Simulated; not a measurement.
Entries from a set of simulations; values are calculated unless marked as measured.

```cif
data_mgti3c3o
_symmetry_space_group_name_H-M 'P4/mmm'
_symmetry_Int_Tables_number 123
_cell_length_a 3.0380
_cell_length_b 3.0380
_cell_length_c 8.8595
_cell_angle_alpha 90.000
_cell_angle_beta 90.000
_cell_angle_gamma 90.000
_cell_volume 81.77
loop_
_atom_site_label
_atom_site_type_symbol
_atom_site_symmetry_multiplicity
_atom_site_Wyckoff_symbol
_atom_site_fract_x
_atom_site_fract_y
_atom_site_fract_z
_atom_site_occupancy
C1 C 2 g 0.00000 0.00000 0.25516 1
C2 C 1 d 0.50000 0.50000 0.50000 1
Mg1 Mg 1 a 0.00000 0.00000 0.00000 1
O1 O 1 c 0.50000 0.50000 0.00000 1
Ti1 Ti 2 h 0.50000 0.50000 0.25632 1
Ti2 Ti 1 b 0.00000 0.00000 0.50000 1
_calc_subject 'Lattice dynamics of (MgO)1(TiC)3 [001] superlattice, started as rocksalt type'
_calc_method 'DFT PBE, scalar-relativistic, plane waves, PAW'
_calc_program 'unnamed code'
_calc_settings_of_one_run 'cutoff 420 eV, 12×12×4 k-mesh, Methfessel-Paxton occupations, smearing width 0.15 eV'
_calc_cost '3 runs, 74 s in all on 8 threads of Intel Xeon Platinum 8488C (Sapphire Rapids), shared host (the runs of this entry)'
_calc_notes 'The structure was built from a prototype and need not be the compound’s stable phase. This run has no spin polarisation, although Ti can carry a moment. With no gap, or one that is small against the smearing, the frequencies hang on the k mesh and the smearing, most of all near Kohn anomalies. The starting cell was built on a prototype and not taken from a measurement, so the phase need not exist. These are harmonic frequencies at zero temperature: anharmonic shifts, linewidths and thermal expansion are left out.'
_calc_space_group_after_relaxation_within_0p01_a 'P4/mmm'
_calc_volume_per_atom '10.2 Å³'
_calc_electronic_character 'no gap on this mesh'
_calc_highest_optical_mode_at_the_zone_centre_no_lo_to_term '647 cm⁻¹'
_calc_lowest_optical_zone_centre_mode '190 cm⁻¹'
_calc_imaginary_modes_at_gamma_the_only_wavevector_solved 'none'
```

[Logs are printed without paths, hosts, clocks, repeated set-up lines and the standing remarks that a program may print on its own settings, such as how far it seeks lower states.]

[Hosts, paths, dates, database ids (printed as entryN), source tags and the programs' standing remarks are cut or masked in the printed files.]
